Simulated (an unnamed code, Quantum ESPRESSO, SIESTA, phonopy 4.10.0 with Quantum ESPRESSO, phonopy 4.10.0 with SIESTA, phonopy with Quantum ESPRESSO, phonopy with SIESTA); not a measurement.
## Bi (P-3m1): converging finite-displacement phonons

Aim: how the phonons of Bi (P-3m1) from displaced cells move with one setting.

Calculated with Quantum ESPRESSO 7.5; DFT LDA, scalar-relativistic, plane waves, JTH PAW pseudopotentials (first level).

Most raw output is cut from this account.

## (1) Set-up

The cell holds 2 atoms: 2 Bi. Cell: a = 4.330 Å, b = 4.330 Å, c = 20.000 Å, α = 90.0°, β = 90.0°, γ = 120.0°. Vacuum lies along c.

Structure file:

```cif
data_structure
_symmetry_space_group_name_H-M 'P 1'
_symmetry_Int_Tables_number 1
_cell_length_a 4.3300
_cell_length_b 4.3300
_cell_length_c 20.0000
_cell_angle_alpha 90.000
_cell_angle_beta 90.000
_cell_angle_gamma 120.000
_cell_volume 324.74
loop_
_atom_site_label
_atom_site_type_symbol
_atom_site_fract_x
_atom_site_fract_y
_atom_site_fract_z
_atom_site_occupancy
Bi1 Bi 0.33333 0.66667 0.54325 1
Bi2 Bi 0.66667 0.33333 0.45675 1
```

## (2) A first look

A cheap run with smearing and empty bands tells whether the crystal has a gap, which sets the smearing width and the k meshes later on.

This step: DFT LDA, scalar-relativistic, plane waves, PAW; PAW set soft_1 (unnamed code).

input.yaml reads:

```yaml
crystal:
  lattice:
    - [4.33, 0.0, 0.0]
    - [-2.165, 3.74989, 0.0]
    - [0.0, 0.0, 20.0]
  atoms:
    - { symbol: Bi, position: [0.333333, 0.666667, 0.54325] }
    - { symbol: Bi, position: [0.666667, 0.333333, 0.45675] }
kpoints:
  mp_grid: { grid: [6, 6, 1] }
hamiltonian:
  xc: lda
  pseudopotentials: { kind: paw, paw: { folder: soft_1 }, xc_functional: pbe }
scf:
  occupations: { method: gaussian, width: 0.1 }
output:
  forces: true
  stress: true
  eigenvalues: true
```

On the command line:

```
dft run input.yaml --threads 4 --pin off --max-ram 9216MiB --backend cpu --events-out ev --progress --plain --runs-dir out
```

The job ended after 0.89 s (4 threads of Arm Neoverse V1, shared host; peak memory 0.46 GiB).

Numbers from this step:

```yaml
gap_on_the_k_mesh: 0.5126 eV
area_per_atom: 8.119 Å²
```

A gap of 0.51 eV opens on this mesh, so the crystal is taken as an insulator.

## (3) The level's own cell, Quantum ESPRESSO LDA

A level has its own equilibrium cell, which is sought here; levels that aren't relaxed below take the first one's cell. Plane waves with JTH PAW potentials: the basis doesn't move with the atoms and converges with the cutoff.

This step: DFT LDA, scalar-relativistic, plane waves, JTH PAW pseudopotentials (Quantum ESPRESSO 7.5).

relax.py reads:

```python
import os
import numpy as np
from ase.io import read, write
from ase.calculators.espresso import Espresso, EspressoProfile
from ase.constraints import FixSymmetry
from ase.optimize import BFGS
from ase.filters import FrechetCellFilter

def calculator(label):
    return Espresso(profile=EspressoProfile(command='mpirun -n 4 pw.x -nk 4', pseudo_dir=os.path.abspath('pseudo')), directory=label,
                    pseudopotentials={'Bi': 'Bi.upf'}, kpts=(9, 9, 1),
                    input_data=dict(ecutwfc=54.0, ecutrho=270.0, occupations='smearing', smearing='gaussian', degauss=0.002, conv_thr=1e-10,
                                    mixing_beta=0.7, electron_maxstep=200, tprnfor=True, tstress=True, disk_io='none'))

atoms = read('POSCAR')
atoms.set_constraint(FixSymmetry(atoms, symprec=1e-3))
atoms.calc = calculator('relax')
opt = BFGS(FrechetCellFilter(atoms, mask=[1, 1, 0, 0, 0, 1]), trajectory='relax.traj')
if not opt.run(fmax=0.002, steps=80):
    raise RuntimeError('relaxation not converged')
print('cell', atoms.cell.cellpar().round(4), 'volume per atom', round(atoms.get_volume() / len(atoms), 4))
```

POSCAR reads:

```
Bi
 1.0000000000000000
     4.3300000000000001    0.0000000000000000    0.0000000000000000
    -2.1650000000000000    3.7498900000000002    0.0000000000000000
     0.0000000000000000    0.0000000000000000   20.0000000000000000
 Bi 
   2
Direct
  0.3333330000000000  0.6666670000000000  0.5432500000000000
  0.6666670000000000  0.3333330000000000  0.4567500000000000
```

On the command line:

```
python relax.py
```

The steps of the relaxation:

| step | energy less that of the first step (eV) | largest force (eV/Å) | volume (Å³) |
| --- | --- | --- | --- |
| 1 | 0.0000 | 0.4833 | 324.74 |
| 2 | -0.0187 | 0.3132 | 321.16 |
| 3 | -0.0387 | 0.2676 | 309.25 |
| 4 | -0.0405 | 0.1891 | 309.49 |
| 5 | -0.0436 | 0.0210 | 307.42 |
| 6 | -0.0434 | 0.0358 | 304.41 |
| 7 | -0.0427 | 0.0163 | 302.83 |
| 8 | -0.0425 | 0.0039 | 302.50 |
| 9 | -0.0425 | 0.0003 | 302.57 |

```csv
cell as run,before,after,change
a (Å),4.330,4.180,-3.5 %
b (Å),4.330,4.180,-3.5 %
```

The relaxed structure:

```cif
data_structure
_symmetry_space_group_name_H-M 'P 1'
_symmetry_Int_Tables_number 1
_cell_length_a 4.1796
_cell_length_b 4.1796
_cell_length_c 20.0000
_cell_angle_alpha 90.000
_cell_angle_beta 90.000
_cell_angle_gamma 120.000
_cell_volume 302.57
loop_
_atom_site_label
_atom_site_type_symbol
_atom_site_fract_x
_atom_site_fract_y
_atom_site_fract_z
_atom_site_occupancy
Bi1 Bi 0.33333 0.66667 0.54322 1
Bi2 Bi 0.66667 0.33333 0.45678 1
```

Numbers from this step:

```yaml
area_per_atom: 7.564 Å²
```

The cutoff is raised for this step, since the stress converges more slowly than the forces and a low one would shrink the cell.

## (4) Displaced cells, Quantum ESPRESSO LDA (own cell)

At the zone centre all cells move alike, so single atoms of the unit cell are moved, by 0.02 Å along the few directions that symmetry leaves unlike. A plane-wave run of another program serves as the yardstick of the series.

forces.py reads:

```python
import os
import numpy as np
from ase.io import read, write
from ase.calculators.espresso import Espresso, EspressoProfile
from glob import glob

def calculator(label):
    return Espresso(profile=EspressoProfile(command='mpirun -n 4 pw.x -nk 4', pseudo_dir=os.path.abspath('pseudo')), directory=label,
                    pseudopotentials={'Bi': 'Bi.upf'}, kpts=(9, 9, 1),
                    input_data=dict(ecutwfc=40.0, ecutrho=200.0, occupations='smearing', smearing='gaussian', degauss=0.002, conv_thr=1e-10,
                                    mixing_beta=0.7, electron_maxstep=200, tprnfor=True, tstress=False, disk_io='none'))

forces = []
for name in sorted(glob('POSCAR-*')):
    atoms = read(name, format='vasp')
    atoms.calc = calculator(name.replace('POSCAR', 'disp'))
    forces.append(atoms.get_forces())
    print(name, 'energy', round(atoms.get_potential_energy(), 6), 'eV  largest force', round(float(abs(forces[-1]).max()), 5), 'eV/A', flush=True)
np.save('forces.npy', np.array(forces))
```

POSCAR reads:

```
Bi
 1.0000000000000000
     4.1795713946128075    0.0000000000000000    0.0000000000000000
    -2.0897856973064037    3.6196150046654458    0.0000000000000000
     0.0000000000000000    0.0000000000000000   20.0000000000000000
 Bi 
   2
Direct
  0.3333333333333334  0.6666666666666666  0.5432156000000000
  0.6666666666666666  0.3333333333333334  0.4567844000000000
```

displace.py reads:

```python
import phonopy
from phonopy.interface.calculator import read_crystal_structure, write_supercells_with_displacements

cell, info = read_crystal_structure('POSCAR', interface_mode='vasp')
ph = phonopy.Phonopy(cell, supercell_matrix=[1, 1, 1], primitive_matrix='P')
ph.generate_displacements(distance=0.02, is_diagonal=False)
write_supercells_with_displacements('vasp', ph.supercell, ph.supercells_with_displacements)
ph.save('phonopy_disp.yaml')
print(len(ph.supercells_with_displacements), 'displaced supercells of', len(ph.supercell), 'atoms')
```

On the command line:

```
python displace.py
python forces.py
```

The largest force components lie between 0.11 and 0.17 eV/Å. The forces are taken at 40 Ry, well under the cutoff of the relaxation, so they carry a larger basis error.

## (5) From forces to phonons, Quantum ESPRESSO LDA (own cell)

Forces over shifts give the constants, symmetry fills in the rest, and the drift of the forces is removed so that the acoustic modes vanish at Γ.

phonons.py reads:

```python
import numpy as np
import phonopy

ph = phonopy.load('phonopy_disp.yaml', produce_fc=False, is_nac=False)
f = np.load('forces.npy')
ph.forces = f - f.mean(axis=1, keepdims=True)
ph.produce_force_constants()
ph.symmetrize_force_constants()
ph.run_qpoints([[0, 0, 0]])
print('THz', np.round(ph.qpoints.frequencies[0], 3))
ph.set_irreps([0, 0, 0], degeneracy_tolerance=0.05)
ph.show_irreps()
```

On the command line:

```
python phonons.py
```

Numbers from this step:

- highest optical zone-centre mode (no LO-TO term): 149.2 cm⁻¹
- lowest optical zone-centre mode: 119.3 cm⁻¹

No LO-TO term; unit eigenvectors of the mass-weighted matrix. Modes at Γ:

| mode | frequency (cm⁻¹) |
| --- | --- |
| 1 | 0.0 |
| 2 | 0.0 |
| 3 | 0.0 |
| 4 | 119.3 |
| 5 | 119.3 |
| 6 | 149.2 |

Displacements in mode 5 (119.3 cm⁻¹), the largest set to 1:
```
Bi1  0.00  1.00  0.00
Bi2  0.00 -1.00  0.00
```

Displacements in mode 6 (149.2 cm⁻¹), the largest set to 1:
```
Bi1  0.00  0.00  1.00
Bi2  0.00  0.00 -1.00
```

The lowest optical mode at Γ lies at 119 cm⁻¹.

## (6) Displaced cells, shift 0.02 Å

A small shift can drown in the noise of the forces and a large one picks up anharmonic terms, so the shift is scanned. Strictly confined atomic orbitals (DZ) keep the basis small; forces then carry an error of the basis and a ripple from the real-space grid.

This step: DFT LDA, numerical atomic orbitals (DZ), PseudoDojo norm-conserving pseudopotentials converted to PSML (SIESTA 5.4.2).

forces.py reads:

```python
import os
import numpy as np
from ase.io import read, write
from ase.units import Rydberg
from ase.calculators.siesta import Siesta
from ase.calculators.siesta.parameters import Species
from glob import glob

def calculator(label):
    return Siesta(label='siesta', directory=label, command='mpirun -n 4 siesta < PREFIX.fdf > PREFIX.out', xc='PW92', basis_set='DZ',
                  energy_shift=0.002 * Rydberg, mesh_cutoff=800 * Rydberg, spin='non-polarized', pseudo_path=os.path.abspath('pseudo'), symlink_pseudos=True,
                  species=[Species(symbol=e, basis_set='DZ', pseudopotential=e + '.psml') for e in ['Bi']],
                  fdf_arguments={'kgrid.MonkhorstPack': ['9 0 0 0.0', '0 9 0 0.0', '0 0 1 0.0'], 'SCF.DM.Tolerance': 1e-6, 'MaxSCFIterations': 200, 'SCF.MustConverge': True,
                                 'ElectronicTemperature': '0.01 eV', 'SCF.Mixer.Weight': 0.2, 'SCF.Mixer.History': 8, 'Diag.ParallelOverK': True,
                                 'Grid.CellSampling': ['0.5 0.5 0.0', '0.5 0.0 0.5', '0.0 0.5 0.5']})

forces = []
for name in sorted(glob('POSCAR-*')):
    atoms = read(name, format='vasp')
    atoms.calc = calculator(name.replace('POSCAR', 'disp'))
    forces.append(atoms.get_forces())
    print(name, 'energy', round(atoms.get_potential_energy(), 6), 'eV  largest force', round(float(abs(forces[-1]).max()), 5), 'eV/A', flush=True)
np.save('forces.npy', np.array(forces))
```

POSCAR is that of step 4.

displace.py is that of step 4.

On the command line:

```
python displace.py
python forces.py
```

The largest force components lie between 0.51 and 0.86 eV/Å.

## (7) Force constants by phonopy, shift 0.02 Å

phonons.py is that of step 5.

On the command line:

```
python phonons.py
```

The highest optical mode goes from 149.2 cm⁻¹ in the first run to 151.6 cm⁻¹ in the same cell.

## (8) The two compared: Quantum ESPRESSO LDA JTH PAW 40 (own cell) and SIESTA LDA DZ, shift 0.02 A

Modes are matched by rank at each shared wavevector, so modes of unlike symmetry can be paired where their order differs.

Numbers from this step:

* root-mean-square difference: 6.66 cm⁻¹
* largest difference: 7.98 cm⁻¹

Mode numbers are those of the first run; the acoustic modes at Γ are left out. Frequencies side by side, by row:

```
q (reciprocal lattice)  mode  Quantum ESPRESSO LDA JTH PAW 40 (own cell) (cm⁻¹)  SIESTA LDA DZ, shift 0.02 A (cm⁻¹)
                 0 0 0     4                                              119.3                               127.3
                 0 0 0     5                                              119.3                               127.3
                 0 0 0     6                                              149.2                               151.6
```

The largest difference on the solved modes is 8.0 cm⁻¹, 5.3 % of the first level's highest frequency, between 119 and 127 cm⁻¹ as paired by rank.

## (9) Displaced cells, shift 0.001 Å

forces.py is that of step 6.

POSCAR is that of step 6.

displace.py, as its differences from that of step 6:

```diff
@@ -5,3 +5,3 @@
 ph = phonopy.Phonopy(cell, supercell_matrix=[1, 1, 1], primitive_matrix='P')
-ph.generate_displacements(distance=0.02, is_diagonal=False)
+ph.generate_displacements(distance=0.001, is_diagonal=False)
 write_supercells_with_displacements('vasp', ph.supercell, ph.supercells_with_displacements)
```

On the command line:

```
python displace.py
python forces.py
```

The largest force component is 0.69 eV/Å.

## (10) From forces to phonons, shift 0.001 Å

phonons.py is that of step 7.

On the command line:

```
python phonons.py
```

The highest optical mode goes from 149.2 cm⁻¹ in the first run to 151.6 cm⁻¹ in the same cell.

## (11) The two compared: Quantum ESPRESSO LDA JTH PAW 40 (own cell) and SIESTA LDA DZ, shift 0.001 A

Modes are paired by rank here, not by symmetry.

Worked out from the results:

```
root-mean-square difference : 6.36 cm⁻¹
largest difference          : 7.61 cm⁻¹
```

Mode numbers are those of the first run; the acoustic modes at Γ are left out. Frequencies side by side, by row:

```
q (reciprocal lattice)  mode  Quantum ESPRESSO LDA JTH PAW 40 (own cell) (cm⁻¹)  SIESTA LDA DZ, shift 0.001 A (cm⁻¹)
                 0 0 0     4                                              119.3                                  127
                 0 0 0     5                                              119.3                                  127
                 0 0 0     6                                              149.2                                151.6
```

The largest difference on the solved modes is 7.6 cm⁻¹, 5.1 % of the first level's highest frequency, between 119 and 127 cm⁻¹ as paired by rank.

## (12) Displaced cells, shift 0.005 Å

forces.py is that of step 9.

POSCAR is that of step 9.

displace.py, as its differences from that of step 9:

```diff
@@ -5,3 +5,3 @@
 ph = phonopy.Phonopy(cell, supercell_matrix=[1, 1, 1], primitive_matrix='P')
-ph.generate_displacements(distance=0.001, is_diagonal=False)
+ph.generate_displacements(distance=0.005, is_diagonal=False)
 write_supercells_with_displacements('vasp', ph.supercell, ph.supercells_with_displacements)
```

On the command line:

```
python displace.py
python forces.py
```

The largest force components lie between 0.64 and 0.73 eV/Å.

## (13) Force constants by phonopy, shift 0.005 Å

phonons.py is that of step 10.

On the command line:

```
python phonons.py
```

The highest optical mode goes from 149.2 cm⁻¹ in the first run to 151.6 cm⁻¹ in the same cell.

## (14) The two compared: Quantum ESPRESSO LDA JTH PAW 40 (own cell) and SIESTA LDA DZ, shift 0.005 A

Numbers from this step:

| Property | Result |
| --- | --- |
| root-mean-square difference | 6.6 cm⁻¹ |
| largest difference | 7.91 cm⁻¹ |

Mode numbers are those of the first run; the acoustic modes at Γ are left out. Frequencies side by side, by row:

| q (reciprocal lattice) | mode | Quantum ESPRESSO LDA JTH PAW 40 (own cell) (cm⁻¹) | SIESTA LDA DZ, shift 0.005 A (cm⁻¹) |
| --- | --- | --- | --- |
| 0 0 0 | 4 | 119.3 | 127.2 |
| 0 0 0 | 5 | 119.3 | 127.2 |
| 0 0 0 | 6 | 149.2 | 151.6 |

The largest difference on the solved modes is 7.9 cm⁻¹, 5.3 % of the first level's highest frequency, between 119 and 127 cm⁻¹ as paired by rank.

## (15) Displaced cells, shift 0.05 Å

forces.py is that of step 12.

POSCAR is that of step 12.

displace.py, as its differences from that of step 12:

```diff
@@ -5,3 +5,3 @@
 ph = phonopy.Phonopy(cell, supercell_matrix=[1, 1, 1], primitive_matrix='P')
-ph.generate_displacements(distance=0.005, is_diagonal=False)
+ph.generate_displacements(distance=0.05, is_diagonal=False)
 write_supercells_with_displacements('vasp', ph.supercell, ph.supercells_with_displacements)
```

On the command line:

```
python displace.py
python forces.py
```

The largest force components lie between 0.25 and 1.1 eV/Å.

## (16) Force constants by phonopy, shift 0.05 Å

phonons.py is that of step 13.

On the command line:

```
python phonons.py
```

The highest optical mode goes from 149.2 cm⁻¹ in the first run to 151.5 cm⁻¹ in the same cell.

## (17) The two compared: Quantum ESPRESSO LDA JTH PAW 40 (own cell) and SIESTA LDA DZ, shift 0.05 A

Worked out from the results:

```yaml
root_mean_square_difference: 6.64 cm⁻¹
largest_difference: 7.97 cm⁻¹
```

Mode numbers are those of the first run; the acoustic modes at Γ are left out. Frequencies side by side, by row:

```
q (reciprocal lattice)  mode  Quantum ESPRESSO LDA JTH PAW 40 (own cell) (cm⁻¹)  SIESTA LDA DZ, shift 0.05 A (cm⁻¹)
                 0 0 0     4                                              119.3                               127.3
                 0 0 0     5                                              119.3                               127.3
                 0 0 0     6                                              149.2                               151.5
```

The largest difference on the solved modes is 8.0 cm⁻¹, 5.3 % of the first level's highest frequency, between 119 and 127 cm⁻¹ as paired by rank.

## (18) Displaced cells, shift 0.1 Å

forces.py is that of step 15.

POSCAR is that of step 15.

displace.py, as its differences from that of step 15:

```diff
@@ -5,3 +5,3 @@
 ph = phonopy.Phonopy(cell, supercell_matrix=[1, 1, 1], primitive_matrix='P')
-ph.generate_displacements(distance=0.05, is_diagonal=False)
+ph.generate_displacements(distance=0.1, is_diagonal=False)
 write_supercells_with_displacements('vasp', ph.supercell, ph.supercells_with_displacements)
```

On the command line:

```
python displace.py
python forces.py
```

The largest force components lie between 0.15 and 1.6 eV/Å.

## (19) Force constants by phonopy, shift 0.1 Å

phonons.py is that of step 16.

On the command line:

```
python phonons.py
```

The highest optical mode goes from 149.2 cm⁻¹ in the first run to 151.4 cm⁻¹ in the same cell.

## (20) Side by side: Quantum ESPRESSO LDA JTH PAW 40 (own cell) and SIESTA LDA DZ, shift 0.1 A

Worked out from the results:

```
root-mean-square difference : 6.62 cm⁻¹
largest difference          : 7.96 cm⁻¹
```

Mode numbers are those of the first run; the acoustic modes at Γ are left out. Frequencies side by side, by row:

| q (reciprocal lattice) | mode | Quantum ESPRESSO LDA JTH PAW 40 (own cell) (cm⁻¹) | SIESTA LDA DZ, shift 0.1 A (cm⁻¹) |
| --- | --- | --- | --- |
| 0 0 0 | 4 | 119.3 | 127.3 |
| 0 0 0 | 5 | 119.3 | 127.3 |
| 0 0 0 | 6 | 149.2 | 151.4 |

The largest difference on the solved modes is 8.0 cm⁻¹, 5.3 % of the first level's highest frequency, between 119 and 127 cm⁻¹ as paired by rank.

(Continued in part 2 of 2.)

[Host names and launcher messages were left out of these logs when they were recorded.]

[Logs are printed without paths, hosts, clocks, repeated set-up lines and the standing remarks that a program may print on its own settings, such as how far it seeks lower states.]

[Hosts, paths, dates, database ids (printed as entryN), source tags and the programs' standing remarks are cut or masked in the printed files.]
